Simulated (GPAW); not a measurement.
**Ag L₃-edge XANES of Ag (Silver, Fm-3m)**

Aim: the near-edge shape at the Ag L₃ edge of Ag (Silver, Fm-3m), and what the core hole does to it.

Calculated with GPAW 26.7.0; X-ray absorption from dipole matrix elements to empty bands, plane-wave PAW RPBE.

## 1. The starting structure

It takes space group Fm-3m (No. 225, cubic). Conventional cell: a = 4.085 Å, b = 4.085 Å, c = 4.085 Å, α = 90.00°, β = 90.00°, γ = 90.00°. Nearest to Ag lie 12 Ag at 2.89 Å.

## 2. Ground state of the crystal

A plain self-consistent run shows whether there is a gap, which decides the set-up of the core-hole run.

scf.py

```python
import numpy as np
from ase import Atoms
from ase.parallel import parprint, paropen
from gpaw import GPAW, PW, FermiDirac, Mixer, MixerDif, setup_paths
from gpaw.test import gen
setup_paths.insert(0, '.')
gen('Ag', name='nch2p', xcname='RPBE', corehole=(2, 1, 0), write_xml=True)
from gpaw.mpi import world
world.barrier()

atoms = Atoms('Ag',
    cell=[[0, 2.04275, 2.04275],
     [2.04275, 0, 2.04275],
     [2.04275, 2.04275, 0]],
    scaled_positions=[[0, 0, 0]],
    pbc=True)
atoms.calc = calc = GPAW(legacy_gpaw=True, mode=PW(430, force_complex_dtype=True), xc='RPBE', setups={0: 'nch2p'},
    kpts={'size': (10, 10, 10), 'gamma': True}, occupations=FermiDirac(0.05),
    charge=0, mixer=Mixer(0.1, 5, 50), maxiter=150,
    convergence={'density': 0.0001, 'eigenstates': 1e-6}, txt='scf.txt')
energy = atoms.get_potential_energy() + calc.get_reference_energy()
ef = calc.get_fermi_level()
out = dict(energy=energy, fermi=ef, forces=atoms.get_forces().tolist())
parprint(f'all-electron energy {energy:.4f} eV, Fermi level {ef:.4f} eV')
ev = np.array([[calc.get_eigenvalues(k, s) for k in range(len(calc.get_ibz_k_points()))] for s in range(calc.get_number_of_spins())])
out['homo'], out['lumo'], out['counts'] = ev[ev < ef].max(), ev[ev > ef].min(), sorted(set((ev < ef).sum((0, 2)).tolist()))
out['filled'] = (ev[:, 0] < ef).sum(1).tolist()
import json
with paropen('out.json', 'w') as f:
    json.dump(out, f)
```

Command:

```
$ OMP_NUM_THREADS=1 mpirun -n 4 gpaw python scf.py
```

Numbers of over 12 decimals in the logs are rounded to 6 here.

Log:

```text
Input parameters:
  convergence: {density: 0.0001,
                eigenstates: 1e-06}
  kpts: {gamma: True,
         size: (10, 10, 10)}
  maxiter: 150
  mixer: {backend: pulay,
          beta: 0.1,
          method: separate,
          nmaxold: 5,
          weight: 50}
  mode: {ecut: 430.0,
         force_complex_dtype: True,
         name: pw}
  occupations: {fixmagmom: False,
                name: fermi-dirac,
                width: 0.05}
  setups: {0: nch2p}
  xc: RPBE

Initialize ...

[... PAW data sets ...]

Reference energy: -144606.336225  # eV

Spin-paired calculation

[... convergence settings ...]
Symmetries present (total): 48
  [... symmetry matrices ...]

1000 k-points: 10 x 10 x 10 Monkhorst-Pack grid + [1/20,1/20,1/20]
47 k-points in the irreducible part of the Brillouin zone
       k-points in crystal coordinates                weights
   0:     0.00000000    0.00000000    0.00000000          1/1000
   1:     0.10000000    0.10000000    0.00000000          6/1000
   2:     0.10000000    0.10000000    0.10000000          8/1000
   3:     0.20000000    0.10000000    0.10000000         12/1000
   4:     0.20000000    0.20000000    0.00000000          6/1000
   5:     0.20000000    0.20000000    0.10000000         24/1000
   6:     0.20000000    0.20000000    0.20000000          8/1000
   7:     0.30000000    0.20000000    0.10000000         24/1000
   8:     0.30000000    0.20000000    0.20000000         24/1000
   9:     0.30000000    0.30000000    0.00000000          6/1000
          ...
  46:     0.50000000    0.50000000    0.50000000          4/1000

Wave functions: Plane wave expansion
  Cutoff energy: 430.000 eV
  Number of coefficients (min, max): 331, 359
  Pulay-stress correction: 0.000000 eV/Ang^3 (de/decut=0.000000)
  Using FFTW library
  Wavefunction extrapolation:
    Improved wavefunction reuse through dual PAW basis

Occupation numbers: Fermi-Dirac:
  width: 0.0500  # eV

Eigensolver
   Davidson(niter=2)

Densities:
  Coarse grid: 14*14*14 grid
  Fine grid: 28*28*28 grid
  Total Charge: 0.000000

Density mixing:
  Method: separate
  Backend: pulay
  Linear mixing parameter: 0.1
  old densities: 5
  Width of damping distribution: 1.1
  Damping of long wavelength oscillations: 50

[... Hamiltonian set-up ...]
Number of atoms: 1
Number of atomic orbitals: 12
Number of bands in calculation: 12
Number of valence electrons: 17
Bands to converge: occupied

... initialized

Initializing position-dependent things.

Density initialized from atomic densities
Creating initial wave functions:
  12 bands from LCAO basis set

       Ag

Atomic positions and initial magnetic moments

Positions:
   0 Ag     0.000000    0.000000    0.000000    ( 0.0000,  0.0000,  0.0000)

Unit cell:
           periodic     x           y           z      points  spacing
  1. axis:    yes    0.000000    2.042750    2.042750    14     0.1685
  2. axis:    yes    2.042750    0.000000    2.042750    14     0.1685
  3. axis:    yes    2.042750    2.042750    0.000000    14     0.1685

  Lengths:   2.888885   2.888885   2.888885
  Angles:   60.000000  60.000000  60.000000

Effective grid spacing dv^(1/3) = 0.1838

iter:   1    -2.513380
iter:   2    -2.411540   -2.42  -1.52
iter:   3    -2.288210   -2.58  -1.61
iter:   4    -2.287952   -3.88  -2.00
iter:   5    -2.284434c  -3.77  -2.11
iter:   6    -2.284463c  -5.12  -3.55
iter:   7    -2.284419c  -5.64  -3.43
iter:   8    -2.284414c  -6.90c -4.06c

Converged after 8 iterations.

Dipole moment: (-0.000000, -0.000000, -0.000000) |e|*Ang

Energy contributions relative to reference atoms: (reference = -144606.336225)

Kinetic:         +0.904810
Potential:       -1.946103
External:        +0.000000
XC:              -1.462786
Entropy (-ST):   -0.002639
Local:           +0.220985
SIC:             +0.000000
--------------------------
Free energy:     -2.285733
Extrapolated:    -2.284414

Showing only first 2 kpts
 Kpt  Band  Eigenvalues  Occupancy
  0     6      3.60784    2.00000
  0     7      4.64107    2.00000
  0     8      4.64107    2.00000
  0     9     28.32272    0.00000

  1     6      3.75873    2.00000
  1     7      4.48693    2.00000
  1     8      4.71077    2.00000
  1     9     24.74270    0.00000

Fermi level: 8.38334

No gap
No difference between direct/indirect transitions

Forces in eV/Ang:
  0 Ag   -0.00000   -0.00000   -0.00000
Scalar-relativistic atomic RPBE calculation for Ag (Silver, Z=47)
Core hole in 2p state (2p occupation: 6.0)
750 radial gridpoints.
|------------------------------------------------|
|------------------------------------------------|
[... the atom generator's iteration count ...]

Energy contributions:
-------------------------
Kinetic:    +5516.952289
XC:          -149.377003
Potential: -10681.760168
-------------------------
Total:      -5314.184882

state      eigenvalue         ekin         rmax
-----------------------------------------------
1s^2.0 :  -929.984018  1181.994871        0.020
2s^2.0 :  -136.967113   243.455155        0.114
2p^6.0 :  -122.931271   232.189939        0.091
3s^2.0 :   -25.110805    67.642131        0.333
3p^6.0 :   -20.486501    62.728516        0.326
3d^10.0:   -13.170189    56.529292        0.274
4s^2.0 :    -3.487796    16.890682        0.823
4p^6.0 :    -2.150668    13.978599        0.877
4d^10.0:    -0.271425     7.694836        1.037
5s^1.0 :    -0.157177     1.363003        2.504
5p^0.0 :    -0.027761     0.385498        4.103
-----------------------------------------------
(units: Bohr and Hartree)

Generating PAW setup
Kinetic energy of the core from tauc = 5489.788039492488
Cutoffs:
rc(s)=2.430
rc(p)=2.510
rc(d)=2.230
rc(vbar)=2.460
rc(comp)=2.370
rc(nct)=2.510

Kinetic energy of the core states: 5354.769330
Charge: 0.0
Core electrons: 30.0
Valence electrons: 17.0
Pseudo-core charge: 0.068829
Shape function alpha=1.780
Pseudo-electron charge 6.137399
state    eigenvalue         norm
--------------------------------
5s(1) :    -0.157177     1.049750
*s    :     0.842823
4p(6) :    -2.150668     0.097472
5p(0) :    -0.027761     1.000347
4d(10):    -0.271425     0.443399
*d    :     0.728575
--------------------------------

Diagonalizing with gridspacing h=0.050

state   all-electron     PAW
-------------------------------
5s:      -0.157177    -0.157304
4p:      -2.150668    -2.151182
4d:      -0.271425    -0.272244
*f:                    0.067859
-------------------------------
all-electron energy -144608.6206 eV, Fermi level 8.3833 eV
```

Run time: 5.2 s. Hardware: 4 MPI ranks of Intel Xeon Platinum 8488C (Sapphire Rapids), shared host; peak memory 0.15 GiB; 19 s of CPU time.

The mesh shows no gap, so the system is treated as a metal and the core electron is put at the Fermi level (neutral cell).

## 3. Spectrum without a core hole, Ag atom 1

This cheap baseline ignores the attraction of the hole: it shows the absorber's empty states as they are in the ground state. The data set with a hole of occupation 0 only carries the core orbital.

The absorber has 12 Ag at 2.89 Å (cuboctahedral, site symmetry m-3m).

xas.py

```python
import numpy as np
from ase import Atoms
from ase.parallel import parprint, paropen
from gpaw import GPAW, PW, FermiDirac, Mixer, MixerDif, setup_paths
from gpaw.test import gen
setup_paths.insert(0, '.')
gen('Ag', name='nch2p', xcname='RPBE', corehole=(2, 1, 0), write_xml=True)
from gpaw.mpi import world
world.barrier()

atoms = Atoms('Ag',
    cell=[[0, 2.04275, 2.04275],
     [2.04275, 0, 2.04275],
     [2.04275, 2.04275, 0]],
    scaled_positions=[[0, 0, 0]],
    pbc=True)
atoms.calc = calc = GPAW(legacy_gpaw=True, mode=PW(430, force_complex_dtype=True), xc='RPBE', setups={0: 'nch2p'},
    kpts={'size': (14, 14, 14), 'gamma': True}, occupations=FermiDirac(0.1),
    charge=0, mixer=Mixer(0.1, 5, 50), maxiter=150,
    convergence={'density': 0.0001, 'eigenstates': 1e-6}, txt='scf.txt')
energy = atoms.get_potential_energy() + calc.get_reference_energy()
ef = calc.get_fermi_level()
out = dict(energy=energy, fermi=ef, forces=atoms.get_forces().tolist())
parprint(f'all-electron energy {energy:.4f} eV, Fermi level {ef:.4f} eV')
ev = np.array([[calc.get_eigenvalues(k, s) for k in range(len(calc.get_ibz_k_points()))] for s in range(calc.get_number_of_spins())])
out['homo'], out['lumo'], out['counts'] = ev[ev < ef].max(), ev[ev > ef].min(), sorted(set((ev < ef).sum((0, 2)).tolist()))
out['filled'] = (ev[:, 0] < ef).sum(1).tolist()

from ase.units import Ha
from gpaw.xas import dipole_matrix_elements
nb = int(calc.get_number_of_electrons() / 2) + 14
top = nb
nscf = calc.fixed_density(kpts={'size': (11, 11, 11), 'gamma': True},
    convergence={'eigenstates': 1.0}, txt='nscf.txt')
nscf.diagonalize_full_hamiltonian(nbands=nb)
cell = atoms.cell.array
ops = [cell.T @ U.T @ np.linalg.inv(cell.T) for U in nscf.wfs.kd.symmetry.op_scc]
E = np.arange(-25, 34, 0.1)
fwhm = np.interp(E, [4, 25], [2.4, 3.5])
Y, X, zero, highest = 0, 0, 1e9, 1e9
for spin in range(nscf.get_number_of_spins()):
    wfs = nscf.wfs
    mine = wfs.bd.get_slice()  # this rank's bands
    A = dipole_matrix_elements(wfs.setups[0])
    eps = np.zeros((wfs.kd.nibzkpts, nb))
    d = np.zeros((3, A.shape[1], wfs.kd.nibzkpts, nb), complex)
    for kpt in wfs.kpt_u:
        if kpt.s == spin and 0 in kpt.P_ani:
            eps[kpt.k, mine] = kpt.eps_n * Ha
            d[:, :, kpt.k, mine] = (kpt.weight * wfs.nspins / 2) ** 0.5 * np.inner(A, kpt.P_ani[0])
    world.sum(eps)
    world.sum(d)
    T = np.einsum('amkn,bmkn->abkn', d, d.conj()).real
    T = sum(np.einsum('ai,ijkn,bj->abkn', R, T, R) for R in ops) / len(ops)
    empty = eps > ef
    zero, highest = min(zero, eps[empty].min()), min(highest, eps[:, top - 1].min())
    lines = [(eps, T, empty)] if spin == 0 else lines + [(eps, T, empty)]
for eps, T, empty in lines:
    f = np.einsum('aakn->akn', T).reshape(3, -1)
    x = eps.ravel() - zero
    w = np.interp(x, E, fwhm) / 2.35482
    g = np.exp(-0.5 * ((E[:, None] - x) / w) ** 2) / (w * (2 * np.pi) ** 0.5)
    Y = Y + (f * empty.ravel()) @ g.T
    X = X + (f * ~empty.ravel()) @ g.T
out.update(E=E.round(2).tolist(), xas=Y.tolist(), xes=X.tolist(), zero=zero, valid=highest - zero, nk=len(eps), nb=nb)
for i in range(0, len(E), 10):
    parprint(f'{E[i]:7.2f}', *(f'{v:10.3e}' for v in Y[:, i]))
import json
with paropen('out.json', 'w') as f:
    json.dump(out, f)
```

Command:

```
$ OMP_NUM_THREADS=1 mpirun -n 4 gpaw python xas.py
```

Log:

```text
Input parameters:
  convergence: {density: 0.0001,
                eigenstates: 1e-06}
  kpts: {gamma: True,
         size: (14, 14, 14)}
  maxiter: 150
  mixer: {backend: pulay,
          beta: 0.1,
          method: separate,
          nmaxold: 5,
          weight: 50}
  mode: {ecut: 430.0,
         force_complex_dtype: True,
         name: pw}
  occupations: {fixmagmom: False,
                name: fermi-dirac,
[...]
*d    :     0.728575
--------------------------------

Diagonalizing with gridspacing h=0.050

state   all-electron     PAW
-------------------------------
5s:      -0.157177    -0.157304
4p:      -2.150668    -2.151182
4d:      -0.271425    -0.272244
*f:                    0.067859
-------------------------------
all-electron energy -144608.6345 eV, Fermi level 8.3617 eV
[...]
32.00  3.716e-06  3.716e-06  3.716e-06
  33.00  3.762e-06  3.762e-06  3.762e-06
[key lines of the parts left out:]
Converged after 8 iterations.
Dipole moment: (-0.000000, -0.000000, -0.000000) |e|*Ang
Free energy:     -2.302811
Fermi level: 8.36175
```

Elapsed: 7.2 s, on 4 MPI ranks; peak memory 0.17 GiB; 27 s of CPU time.

The Ag L₃ spectrum, Ag atom 1, no core hole (energy from the lowest empty level; intensity scaled to a mean of 1 over the first 20 eV):

```
E (eV)  intensity
  -2.0       0.03
  -1.4       0.11
  -0.8       0.27
  -0.2       0.49
   0.4       0.68
   1.0       0.76
   1.6       0.77
   2.2       0.77
   2.8       0.81
   3.4       0.87
   4.0       0.93
   4.6       0.96
   5.2       0.95
   5.8       0.95
   6.4       0.99
   7.0       1.05
   7.6       1.11
   8.2       1.15
   8.8       1.16
   9.4       1.15
  10.0       1.15
  10.6       1.14
  11.2       1.13
  11.8       1.11
  12.4       1.07
  13.0       1.03
  13.6       0.99
  14.2       0.95
  14.8       0.95
  15.4       0.99
  16.0       1.07
  16.6       1.15
  17.2       1.19
  17.8       1.17
  18.4       1.08
  19.0       0.94
  19.6       0.82
  20.2       0.75
  20.8       0.77
  21.4       0.87
  22.0       1.02
  22.6       1.17
  23.2       1.30
  23.8       1.39
  24.4       1.43
  25.0       1.44
  25.6       1.42
  26.2       1.36
  26.8       1.27
  27.4       1.17
  28.0       1.09
  28.6       1.03
  29.2       0.99
  29.8       0.98
  30.4       0.98
  31.0       1.00
  31.6       1.01
```

Main maxima below 30 eV (height): 8.8 eV (1.16), 17.4 eV (1.19) and 25.0 eV (1.44). At an L edge the dipole rule selects empty d and s states; the absorber's d shell is nominally full, so the onset shows only d character mixed into the empty bands.

The same matrix elements for filled bands give the Ag L₃ emission of Ag atom 1 (ground-state approximation; energy from the lowest empty level, largest value 1):

```
E (eV)  emission
-24.00      0.00
-23.25      0.00
-22.50      0.00
-21.75      0.00
-21.00      0.00
-20.25      0.00
-19.50      0.00
-18.75      0.00
-18.00      0.00
-17.25      0.00
-16.50      0.00
-15.75      0.00
-15.00      0.00
-14.25      0.00
-13.50      0.00
-12.75      0.00
-12.00      0.00
-11.25      0.00
-10.50      0.00
 -9.75      0.00
 -9.00      0.01
 -8.25      0.03
 -7.50      0.13
 -6.75      0.34
 -6.00      0.62
 -5.25      0.87
 -4.50      1.00
 -3.75      0.92
 -3.00      0.66
 -2.25      0.34
 -1.50      0.14
 -0.75      0.05
  0.00      0.02
  0.75      0.01
  1.50      0.00
  2.25      0.00
  3.00      0.00
```

Emission maxima: -4.4 eV (1.00).

## 4. Reference energy of the supercell

The photon energy needs a difference of total energies, so the cell and mesh of the coming hole run are first run without a hole.

scf.py, as its differences from that of step 2:

```diff
@@ -10,10 +10,17 @@
 
-atoms = Atoms('Ag',
-    cell=[[0, 2.04275, 2.04275],
-     [2.04275, 0, 2.04275],
-     [2.04275, 2.04275, 0]],
-    scaled_positions=[[0, 0, 0]],
+atoms = Atoms('Ag8',
+    cell=[[0, 4.0855, 4.0855],
+     [4.0855, 0, 4.0855],
+     [4.0855, 4.0855, 0]],
+    scaled_positions=[[0, 0, 0],
+     [0, 0, 0.5],
+     [0, 0.5, 0],
+     [0.5, 0, 0],
+     [0, 0.5, 0.5],
+     [0.5, 0, 0.5],
+     [0.5, 0.5, 0],
+     [0.5, 0.5, 0.5]],
     pbc=True)
 atoms.calc = calc = GPAW(legacy_gpaw=True, mode=PW(430, force_complex_dtype=True), xc='RPBE', setups={0: 'nch2p'},
-    kpts={'size': (10, 10, 10), 'gamma': True}, occupations=FermiDirac(0.05),
+    kpts={'size': (5, 5, 5), 'gamma': True}, occupations=FermiDirac(0.1),
     charge=0, mixer=Mixer(0.1, 5, 50), maxiter=150,
```

Command:

```
$ OMP_NUM_THREADS=1 mpirun -n 4 gpaw python scf.py
```

Log:

```text
Input parameters:
  convergence: {density: 0.0001,
                eigenstates: 1e-06}
  kpts: {gamma: True,
         size: (5, 5, 5)}
  maxiter: 150
  mixer: {backend: pulay,
          beta: 0.1,
          method: separate,
          nmaxold: 5,
          weight: 50}
  mode: {ecut: 430.0,
         force_complex_dtype: True,
         name: pw}
  occupations: {fixmagmom: False,
                name: fermi-dirac,
[...]
*s    :     0.842823
4p(6) :    -2.150668     0.097472
5p(0) :    -0.027761     1.000347
4d(10):    -0.271425     0.443399
*d    :     0.728575
--------------------------------

Diagonalizing with gridspacing h=0.050

state   all-electron     PAW
-------------------------------
5s:      -0.157177    -0.157304
4p:      -2.150668    -2.151182
4d:      -0.271425    -0.272244
*f:                    0.067859
-------------------------------
all-electron energy -1156868.9609 eV, Fermi level 8.3514 eV
[key lines of the parts left out:]
Converged after 9 iterations.
Dipole moment: (-0.000000, -0.000000, -0.000000) |e|*Ang
Free energy:    -18.330153
Fermi level: 8.35142
```

It took 15 s on 4 MPI ranks; peak memory 0.21 GiB.

Reference energy: -1156868.961 eV with the cores included.

(Part 1 of 3 ends here.)

[Banner, clock and machine lines of the logs are left out without a mark of their own.]

[Logs are printed without paths, hosts, clocks, repeated set-up lines and the standing remarks that a program may print on its own settings, such as how far it seeks lower states.]

[Hosts, paths, dates, database ids (printed as entryN), source tags and the programs' standing remarks are cut or masked in the printed files.]

[Lists of maxima count a maximum above −3 eV only where it reaches 4 % of the highest in the window and stands out from its surroundings by 2 % of it (1.5 % where it reaches 55 %); shoulders and weaker maxima are passed over, and of the rest the first, up to two pre-edge ones and the few strongest are named.]
